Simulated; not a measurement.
# 1T-PbCl2 monolayer in a perpendicular field, part 2 of 4

What dipole does a perpendicular field induce in the 1T-PbCl2 monolayer, and does the gap follow? A positive field points along +c.

Plane-wave DFT, PBE-D4, built-in PAW (the session's first sound run).

So far, gap on the k-mesh (eV): step 2 (relaxing the slab) 3.14.

### Step 3. Single point, field 0

A sawtooth potential applies the field, turning back in the middle of the vacuum. With the dipole correction the typed value is the field outside the slab. The induced dipole is small, so the SCF threshold is tight.

The cell differs from the one that the last finished run ended in (c 36.794 → 21.072 Å).

File input.yaml:

```yaml
crystal:
  lattice:
    - [4.3668468487, 0.0, 0.0]
    - [-2.1834234243, 3.7818003054, 0.0]
    - [0.0, 0.0, 21.0721958269]
  atoms:
    - { symbol: Cl, position: [0.6666666667, 0.3333333333, 0.4271030923] }
    - { symbol: Pb, position: [0.0, 0.0, 0.5] }
    - { symbol: Cl, position: [0.3333333333, 0.6666666667, 0.5728969077] }
kpoints:
  mp_grid: { grid: [18, 18, 1] }
  band_path:
    path: [[0, 0, 0], [0.5, 0, 0], [0.33333333, 0.33333333, 0], [0, 0, 0]]
    npoints: 16
hamiltonian:
  xc: pbe
  dispersion: d4
scf:
  occupations: { method: fermi_dirac, width: 0.05 }
  convergence: { dr2_threshold: 1.0e-10 }
efield:
  axis: 3
  dipole_correction: true
  ramp_position: 0.97
  ramp_width: 0.06
  amplitude: 0
output:
  dos: { projected: true, e_range: [-6, 5] }
  bader: true
  write_potential: true
  write_density: true
  volumetric_format: npy
  elf: true
```

Command:

```
dft run input.yaml --threads 2 --pin off --max-ram 3072MiB --backend cpu --events-out ev --progress --plain --runs-dir out
```

Numbers of over 12 decimals in the logs are rounded to 6 here.

The program printed:

```text
[...]
Crystal: 3 atoms, lattice volume = 347.998 Å³
Basis set: ecut = 420 eV, 6845 PW (Γ)
Bands: 18, of which v1, the nominal top of the filled ones, is band 14 counted from 1 (13 counted from 0)
Symmetry: 6 space group operations
k-points: 37 of 324 (time reversal used)
[...]
SCF iter   1: F=—  HF=-14069.337467 eV  |F-HF|=—  |Δ(HF+E_count)|=         —  Δρ=4.10e-4  dr2=1.11e-3  ethr=1.77e-3  p=0.000 e·Å  D=8.90e-15 V/Å  ΔV_dip=-0.00 eV  dr2_dipole=4.20e-9  V_vac-E_F(+/−)=5.85/5.85 eV  ⟨swp⟩=8.2  Hψ=4435  notcnv=0
efield: sawtooth ramp at fractional position 0.9700 (set: `efield.ramp_position`, or a place that a band, a saddle search or an elastic batch's reference lends), width 0.0600; the density the first Hamiltonian is built on has a dipole p = 0.000 e·Å; the dipole correction subtracts the counter field D = 8.90e-15 V/Å, which shifts the + side's vacuum level by -0.00 eV against the − side's; the planar-averaged density in the ramp window peaks in size at 1.5e-6 e/Å³
[...]
SCF iter   2: F=—  HF=-14069.337784 eV  |F-HF|=—  |Δ(HF+E_count)|=   3.17e-4  Δρ=1.79e-4  dr2=1.54e-4  ethr=3.97e-6  p=-0.000 e·Å  D=-2.27e-5 V/Å  ΔV_dip=0.00 eV  dr2_dipole=1.46e-8  V_vac-E_F(+/−)=5.82/5.81 eV  ⟨swp⟩=2.3  Hψ=1606  notcnv=0
[...]
SCF iter   9: F=-14069.338124 eV  HF=-14069.338124 eV  |F-HF|=1.82e-11  |Δ(HF+E_count)|=   1.28e-9  Δρ=6.68e-8  dr2=3.17e-11  ethr=1.00e-12  p=-0.000 e·Å  D=-4.51e-7 V/Å  ΔV_dip=0.00 eV  dr2_dipole=2.88e-12  V_vac-E_F(+/−)=5.81/5.81 eV  ⟨swp⟩=3.2  Hψ=2562  notcnv=0
SCF 1 converged in 9 iterations: F = -14069.338124 eV  dr2 = 3.17e-11
[...]
NSCF: frozen V_eff on 49 k-points
efield: sawtooth ramp at fractional position 0.9700 (kept from the solve that this one continues, or follows in the run), width 0.0600; the density the first Hamiltonian is built on has a dipole p = -0.000 e·Å; the dipole correction subtracts the counter field D = -4.51e-7 V/Å, which shifts the + side's vacuum level by +0.00 eV against the − side's; the planar-averaged density in the ramp window peaks in size at 6.6e-8 e/Å³
[...]
SCF converged after 9 iterations
Free energy (F): -14069.338124 eV
[...]
Internal energy: -14069.338124 eV  (E = F + TS)
E sigma→0 (E₀):  -14069.338124 eV
Fermi energy:    -3.044344 eV
Dipole field:    D = 0.000001 V/Å  (p = 0.000002 e·Å, saw-weighted, corrected)
Work function:   Φ+ = 5.8051 eV   Φ− = 5.8051 eV
Levels:          The Fermi level and band energies are counted from a zero that moves with the ramp; work functions are not
[...]
--- Band table (eV; the first three rows and the last of 37) ---
  k-point 0: bands = [... 10 lower, -5.8007, -5.8007, -5.6749, -5.1990, -1.5389, 0.1967, 0.1967, 2.1523]
  k-point 1: bands = [... 10 lower, -5.8265, -5.7823, -5.6722, -5.1498, -1.4676, 0.1363, 0.2215, 2.2161]
  k-point 2: bands = [... 10 lower, -5.9052, -5.7522, -5.6672, -5.0444, -1.2772, 0.0085, 0.2911, 2.3719]
  k-point 36: bands = [... 10 lower, -6.6986, -5.6869, -5.6869, -4.6767, 0.3448, 0.3448, 0.6220, 4.0736]
--- Bader charges: 3 sites ---
  site symbol  charge [e]  shift [e]
     0     Cl     -0.6404     0.0000
     1     Pb      1.2808     0.0000
     2     Cl     -0.6404     0.0000
  estimated error of the sums over rays = 1.9e-4 e
```

Run time: 24 s. Hardware: 2 threads of Arm Neoverse V2, shared host; peak memory 0.63 GiB; 47 s of CPU time.

Reading the cycles: dr2 is the Hartree energy of the density residual (eV), the measure of convergence; HF is the Harris–Foulkes estimate of the energy, which meets the free energy F at convergence.

Numbers from this step:

| Quantity | Value |
| --- | --- |
| dipole along the normal | 2.46e-6 e·Å |
| gap along the path | 3.138 eV |
| smallest direct gap along the path | 3.660 eV |
| ionisation energy, upper face | 7.437 eV |
| electron affinity, upper face | 4.300 eV |
| gap, the smaller of path and mesh | 3.138 eV |

Running mean over a fixed 2.8 Å (it still follows the layers) of the planar mean; the ramp of the sawtooth is left out. Electron's electrostatic potential energy less the Fermi level against z:

z (Å), electron's electrostatic potential energy less the Fermi level (eV) and a bar from the least value:
```
      3.0       5.81 ##############################
      3.5       5.81 ##############################
      4.0       5.81 ##############################
      4.5       5.80 ##############################
      5.0       5.80 ##############################
      5.5       5.80 ##############################
      6.0       5.79 ##############################
      6.5       5.73 ##############################
      7.0       5.39 #############################
      7.5       4.26 #########################
      8.0       2.71 #####################
      8.5       1.17 ################
      9.0      -0.81 ##########
      9.5      -2.84 ####
     10.0      -3.98 
     10.5      -4.08 
     11.0      -4.03 
     11.5      -3.08 ###
     12.0      -1.12 #########
     12.5       0.91 ###############
     13.0       2.49 ####################
     13.5       4.04 #########################
     14.0       5.28 ############################
     14.5       5.71 ##############################
     15.0       5.79 ##############################
     15.5       5.80 ##############################
     16.0       5.80 ##############################
     16.5       5.80 ##############################
     17.0       5.81 ##############################
     17.5       5.81 ##############################
     18.0       5.81 ##############################
```

The density of states has structure finer than the step of the table below, so its rows give means over 0.25 eV, whole bins alone (the curve runs from -6 to 3.48 eV). Peaks (eV: height): -3.220: 9.87, -2.690: 27.9, -2.580: 41.9, -1.840: 10.2, 2.960: 5.25.

Density of states against energy, zero at the Fermi level of the run, which the smearing sets inside the gap; means over each step:

```tsv
energy (eV)	density of states (states/eV a cell)
-4.50	0
-4.25	2.66
-4.00	4.03
-3.75	3.93
-3.50	4.48
-3.25	5.61
-3.00	2.75
-2.75	9.51
-2.50	6.59
-2.25	0.0403
-2.00	1.77
-1.75	5.97
-1.50	0.0249
-1.25	0
-1.00	0
-0.75	0
-0.50	0
-0.25	0
0.00	0
0.25	0
0.50	0
0.75	0
1.00	0
1.25	0
1.50	0.127
1.75	0.384
2.00	0.539
2.25	1.87
2.50	2.31
2.75	1.32
3.00	3.40
3.25	2.58
```

Projected DOS per atom over height of the atomic layer and energy from the Fermi level. Layers: Cl Pb Cl from below.

Ten even steps from '0' (0.00 states/eV) to '9' (4.43 states/eV), each cell a mean:
```
050
040
040
010
000
000
000
000
000
000
000
000
313
101
909
414
313
323
000
000
000
000
```
Columns: height of the atomic layer (Å) from 9 to 12.1; rows upwards: energy from the Fermi level (eV) from -5.96 to 3.49.

Electronic bands along the path, in eV, zero at the Fermi level of the run, which the smearing sets inside the gap:

```tsv
point	band 11	band 12	band 13	band 14	band 15	band 16	band 17	band 18
Γ	-2.76	-2.76	-2.63	-2.15	1.51	3.24	3.24	5.20
halfway	-3.10	-2.67	-2.61	-1.83	2.24	3.12	3.61	5.91
M	-3.22	-2.68	-2.59	-1.93	2.36	3.87	3.90	6.21
halfway	-3.39	-2.71	-2.58	-1.76	2.77	3.67	3.83	6.53
K	-3.65	-2.64	-2.64	-1.63	3.39	3.39	3.67	7.12
halfway	-3.05	-2.79	-2.57	-1.77	2.63	2.89	3.72	6.15
Γ	-2.76	-2.76	-2.63	-2.15	1.51	3.24	3.24	5.20
```

Electrostatic potential energy in the ca plane at fractional y = 0.000, with atoms of Pb within 0.2 Å of it. With pseudopotentials it is smooth inside the atoms' cores, unlike the true potential.

Ten even steps from '0' (-34 eV) to '9' (3 eV), each cell a mean:
```
99999999999999999999861000048999999999999999
99999999999999999999874000268999999999999999
99999999999999999999987534688999999999999999
99999999999999999999998878889999999999999999
99999999999999999999999989999999999999999999
99999999999999999999999999999999999999999999
99999999999999999999999999999999999999999999
99999999999999999999998888899999999999999999
99999999999999999999988766789999999999999999
99999999999999999999985201478999999999999999
99999999999999999999872000058999999999999999
99999999999999999999860010037999999999999999
```
Columns run along c (16.0 Å, from fractional 0.08 to 0.84 of the cell; values clipped at the 3rd and 97th percentile), rows up along a (4.4 Å). Atoms in or near the plane, at fractional coordinates: Pb at (0.50, 0.00).

ELF in the ca plane at fractional y = 0.000, with atoms of Pb within 0.2 Å of it. It is the smooth field of the valence electrons, not physical close to the nuclei.

Ten even steps from '0' (0.00) to '9' (0.70), each cell a mean:
```
00000000000000000000256201553100000000000000
00000000000000000000135545642000000000000000
00000000000000000011113555421111000000000000
00000000000000001245432232224553100000000000
00000000000000012478863101258886310000000000
00000000000000013589985101379997420000000000
00000000000000013579984100369986410000000000
00000000000000001367642111136764210000000000
00000000000000000123222344322332100000000000
00000000000000000000124555531000000000000000
00000000000000000000146412552000000000000000
00000000000000000000255100463100000000000000
```
Columns run along c (16.0 Å, from fractional 0.08 to 0.84 of the cell), rows up along a (4.4 Å). Atoms in or near the plane, at fractional coordinates: Pb at (0.50, 0.00).

Valence density in the ca plane at fractional y = 0.000, with atoms of Pb within 0.2 Å of it. It is the smooth field of the valence electrons, not physical close to the nuclei.

Ten steps, logarithmic in the rise over the least value, from '0' (0.00 × 1e0 e/Å³) to '9' (9.00 × 1e0 e/Å³), each cell a mean:
```
00000000000000000000135898741000000000000000
00000000000000000000124677531000000000000000
00000000000000000000112344321000000000000000
00000000000000000001111222111100000000000000
00000000000000000011211111112110000000000000
00000000000000000012221101122210000000000000
00000000000000000011221101112210000000000000
00000000000000000001111111111110000000000000
00000000000000000000112233211100000000000000
00000000000000000000123565421000000000000000
00000000000000000000125788631000000000000000
00000000000000000000136899742000000000000000
```
Columns run along c (16.0 Å, from fractional 0.08 to 0.84 of the cell), rows up along a (4.4 Å). Atoms in or near the plane, at fractional coordinates: Pb at (0.50, 0.00).

The gap is 3.14 eV, with the valence edge 7.44 eV and the conduction edge 4.30 eV under the upper vacuum level. Spin-orbit coupling, left out in this run, matters for the bands of elements this heavy.

### Step 4. Single point, field 0.03 V/Å

input.yaml: that of step 3 with these lines changed.

```diff
@@ -25,6 +25,4 @@
   ramp_width: 0.06
-  amplitude: 0
+  amplitude: 0.03
 output:
-  dos: { projected: true, e_range: [-6, 5] }
-  bader: true
   write_potential: true
@@ -32,2 +30 @@
   volumetric_format: npy
-  elf: true
```

The program printed:

```text
[...]
Crystal: 3 atoms, lattice volume = 347.998 Å³
Basis set: ecut = 420 eV, 6845 PW (Γ)
Bands: 18, of which v1, the nominal top of the filled ones, is band 14 counted from 1 (13 counted from 0)
Symmetry: 6 space group operations
k-points: 37 of 324 (time reversal used)
[...]
--- Band table (eV; the first three rows and the last of 37) ---
  k-point 0: bands = [... 10 lower, -5.8004, -5.8004, -5.6752, -5.1988, -1.5390, 0.1967, 0.1967, 2.1335]
  k-point 1: bands = [... 10 lower, -5.8263, -5.7821, -5.6724, -5.1497, -1.4676, 0.1362, 0.2215, 2.1942]
  k-point 2: bands = [... 10 lower, -5.9051, -5.7521, -5.6673, -5.0443, -1.2772, 0.0085, 0.2911, 2.3410]
  k-point 36: bands = [... 10 lower, -6.6986, -5.6903, -5.6835, -4.6767, 0.3446, 0.3448, 0.6220, 4.0725]
[key lines of the parts left out:]
SCF converged after 11 iterations
Free energy (F): -14069.338289 eV
Fermi energy:    -3.044372 eV
Dipole field:    D = 0.005747 V/Å  (p = 0.011052 e·Å, saw-weighted, corrected)
```

The job ended after 19 s (2 threads; peak memory 0.62 GiB).

The dipole is 0.0111 e·Å, and the gap 3.138 eV.

### Step 5. Single point, field -0.03 V/Å

input.yaml: that of step 4 with these lines changed.

```diff
@@ -25,3 +25,3 @@
   ramp_width: 0.06
-  amplitude: 0.03
+  amplitude: -0.03
 output:
```

The program printed:

```text
[...]
Crystal: 3 atoms, lattice volume = 347.998 Å³
Basis set: ecut = 420 eV, 6845 PW (Γ)
Bands: 18, of which v1, the nominal top of the filled ones, is band 14 counted from 1 (13 counted from 0)
Symmetry: 6 space group operations
k-points: 37 of 324 (time reversal used)
[...]
--- Band table (eV; the first three rows and the last of 37) ---
  k-point 0: bands = [... 10 lower, -5.8004, -5.8004, -5.6752, -5.1988, -1.5390, 0.1967, 0.1967, 2.1335]
  k-point 1: bands = [... 10 lower, -5.8263, -5.7821, -5.6724, -5.1497, -1.4676, 0.1362, 0.2215, 2.1942]
  k-point 2: bands = [... 10 lower, -5.9051, -5.7521, -5.6673, -5.0443, -1.2772, 0.0085, 0.2911, 2.3410]
  k-point 36: bands = [... 10 lower, -6.6986, -5.6903, -5.6835, -4.6767, 0.3446, 0.3448, 0.6220, 4.0725]
[key lines of the parts left out:]
SCF converged after 11 iterations
Free energy (F): -14069.338289 eV
Fermi energy:    -3.044372 eV
Dipole field:    D = -0.005747 V/Å  (p = -0.011052 e·Å, saw-weighted, corrected)
```

Run time: 19 s. Hardware: 2 threads; peak memory 0.62 GiB; 37 s of CPU time.

The dipole is -0.0111 e·Å, and the gap 3.138 eV.

### Step 6. Atoms held, field 0.15 V/Å

input.yaml: that of step 5 with these lines changed.

```diff
@@ -25,3 +25,3 @@
   ramp_width: 0.06
-  amplitude: -0.03
+  amplitude: 0.15
 output:
```

The program printed:

```text
[...]
Crystal: 3 atoms, lattice volume = 347.998 Å³
Basis set: ecut = 420 eV, 6845 PW (Γ)
Bands: 18, of which v1, the nominal top of the filled ones, is band 14 counted from 1 (13 counted from 0)
Symmetry: 6 space group operations
k-points: 37 of 324 (time reversal used)
[...]
--- Band table (eV; the first three rows and the last of 37) ---
  k-point 0: bands = [... 10 lower, -5.7941, -5.7941, -5.6804, -5.1954, -1.5401, 0.1959, 0.1959, 1.8550]
  k-point 1: bands = [... 10 lower, -5.8218, -5.7774, -5.6765, -5.1469, -1.4687, 0.1353, 0.2208, 1.9004]
  k-point 2: bands = [... 10 lower, -5.9032, -5.7491, -5.6696, -5.0425, -1.2783, 0.0072, 0.2904, 2.0175]
  k-point 36: bands = [... 10 lower, -6.6999, -5.7038, -5.6698, -4.6770, 0.3432, 0.3445, 0.6212, 4.0458]
[key lines of the parts left out:]
SCF converged after 11 iterations
Free energy (F): -14069.342268 eV
Fermi energy:    -3.044988 eV
Dipole field:    D = 0.028735 V/Å  (p = 0.055262 e·Å, saw-weighted, corrected)
```

Elapsed: 18 s, on 2 threads; peak memory 0.62 GiB; 36 s of CPU time.

The dipole is 0.0553 e·Å, and the gap 3.137 eV.

### Step 7. Atoms held, field 0.25 V/Å

input.yaml: that of step 6 with these lines changed.

```diff
@@ -25,3 +25,3 @@
   ramp_width: 0.06
-  amplitude: 0.15
+  amplitude: 0.25
 output:
```

The program printed:

```text
[...]
Crystal: 3 atoms, lattice volume = 347.998 Å³
Basis set: ecut = 420 eV, 6845 PW (Γ)
Bands: 18, of which v1, the nominal top of the filled ones, is band 14 counted from 1 (13 counted from 0)
Symmetry: 6 space group operations
k-points: 37 of 324 (time reversal used)
[...]
--- Band table (eV; the first three rows and the last of 37) ---
  k-point 0: bands = [... 10 lower, -5.7837, -5.7837, -5.6899, -5.1892, -1.5420, 0.1946, 0.1946, 1.5125]
  k-point 1: bands = [... 10 lower, -5.8143, -5.7693, -5.6840, -5.1418, -1.4707, 0.1334, 0.2195, 1.5525]
  k-point 2: bands = [... 10 lower, -5.9000, -5.7439, -5.6737, -5.0392, -1.2804, 0.0047, 0.2891, 1.6609]
  k-point 36: bands = [... 10 lower, -6.7022, -5.7150, -5.6584, -4.6776, 0.3412, 0.3434, 0.6197, 3.9951]
[key lines of the parts left out:]
SCF converged after 11 iterations
Free energy (F): -14069.349637 eV
Fermi energy:    -3.046137 eV
Dipole field:    D = 0.047898 V/Å  (p = 0.092116 e·Å, saw-weighted, corrected)
```

Elapsed: 18 s, on 2 threads; peak memory 0.62 GiB.

The dipole is 0.0921 e·Å, and the gap 3.136 eV.

### Step 8. Single point, field -0.25 V/Å

input.yaml: that of step 7 with these lines changed.

```diff
@@ -25,4 +25,6 @@
   ramp_width: 0.06
-  amplitude: 0.25
+  amplitude: -0.25
 output:
+  dos: { projected: true, e_range: [-6, 5] }
+  bader: true
   write_potential: true
@@ -30 +32,2 @@
   volumetric_format: npy
+  elf: true
```

The program printed:

```text
[...]
Crystal: 3 atoms, lattice volume = 347.998 Å³
Basis set: ecut = 420 eV, 6845 PW (Γ)
Bands: 18, of which v1, the nominal top of the filled ones, is band 14 counted from 1 (13 counted from 0)
Symmetry: 6 space group operations
k-points: 37 of 324 (time reversal used)
[...]
k-point 2: bands = [... 10 lower, -5.9000, -5.7439, -5.6737, -5.0392, -1.2804, 0.0047, 0.2891, 1.6609]
  k-point 36: bands = [... 10 lower, -6.7022, -5.7150, -5.6584, -4.6776, 0.3412, 0.3434, 0.6197, 3.9951]
--- Bader charges: 3 sites ---
  site symbol  charge [e]  shift [e]
     0     Cl     -0.6289     0.0000
     1     Pb      1.2806     0.0000
     2     Cl     -0.6517     0.0000
  estimated error of the sums over rays = 1.9e-4 e
[key lines of the parts left out:]
SCF converged after 11 iterations
Free energy (F): -14069.349637 eV
Fermi energy:    -3.046137 eV
Dipole field:    D = -0.047898 V/Å  (p = -0.092116 e·Å, saw-weighted, corrected)
```

The job ended after 24 s (2 threads; peak memory 0.61 GiB).

The dipole is -0.0921 e·Å, and the gap 3.136 eV.

### Step 9. Response, atoms held

This step: plane-wave DFT, PBE-D4, built-in PAW; response to a field along the normal, atoms held.

The dipoles give the slope, and the difference of two potentials shows where the field is screened.

This step gave:

| Property | Result |
| --- | --- |
| equivalent conductor thickness p/(ε₀AE) | 4.036 Å |
| distance between the outer atoms | 3.072 Å |

The dipole of the cell by applied field:

```tsv
applied field (V/Å)	dipole of the cell (e·Å)
-0.250	-0.0921
-0.030	-0.0111
0.000	2.5e-6
0.030	0.0111
0.150	0.0553
0.250	0.0921
```

Local field over the applied field, running mean. From the potentials at -0.03 and 0.03 V/Å; running mean over 2.5 Å. Local field over applied field against z:

```tsv
z (Å)	local field over applied field
4.10	1.000
4.54	1.000
4.98	0.999
5.41	0.997
5.85	0.991
6.29	0.974
6.73	0.934
7.17	0.857
7.61	0.746
8.05	0.614
8.49	0.476
8.93	0.348
9.37	0.251
9.80	0.193
10.24	0.164
10.83	0.164
11.27	0.193
11.71	0.251
12.15	0.348
12.58	0.476
13.02	0.614
13.46	0.746
13.90	0.857
14.34	0.934
14.78	0.974
15.22	0.991
15.66	0.997
16.10	0.999
16.54	1.000
16.97	1.000
```

Electrons, planar mean, per unit field. Table of induced electron density by z:

```tsv
z (Å)	induced electron density (e/Å³ per V/Å)
4.5	1.0e-6
5.0	4.0e-6
5.5	1.5e-5
6.0	5.4e-5
6.5	1.8e-4
7.0	5.6e-4
7.5	0.00150
8.0	0.00287
8.5	0.00238
9.0	0.00126
9.5	6.8e-4
10.0	-2.4e-4
10.5	-4.4e-5
11.0	3.0e-4
11.5	-5.4e-4
12.0	-0.00112
12.5	-0.00217
13.0	-0.00299
13.5	-0.00170
14.0	-6.6e-4
14.5	-2.2e-4
15.0	-6.6e-5
15.5	-1.8e-5
16.0	-4.9e-6
16.5	-1.3e-6
```

The smaller of the gaps on the path and on the k-mesh, counted as 0 under 0.03 eV; in a wide-gap layer a fall can come from a state in the tilted vacuum. The gap stays at 3.14 eV for applied field from -0.25 to 0.25 V/Å.

By hand: between -0.03 and 0.03 V/Å the dipole changes by 0.02210 e·Å, a slope of 0.3684 e·Å²/V. A perfect conductor of thickness t has p = ε₀AEt, so t = 180.95 × 0.3684 / 16.515 = 4.04 Å (e/ε₀ = 180.95 V·Å, A in Å²).

The induced dipole is that of a conductor 4.04 Å thick.

(Part 2 of 4 ends here.)

[Logs are printed without paths, hosts, clocks, repeated set-up lines and the standing remarks that a program may print on its own settings, such as how far it seeks lower states.]

[Hosts, paths, dates, database ids (printed as entryN), source tags and the programs' standing remarks are cut or masked in the printed files.]

[Maps of the electrostatic potential energy from the program leave out the sawtooth potential of an applied field or a dipole correction, so their vacuum need not be flat; planar profiles and work functions include it.]
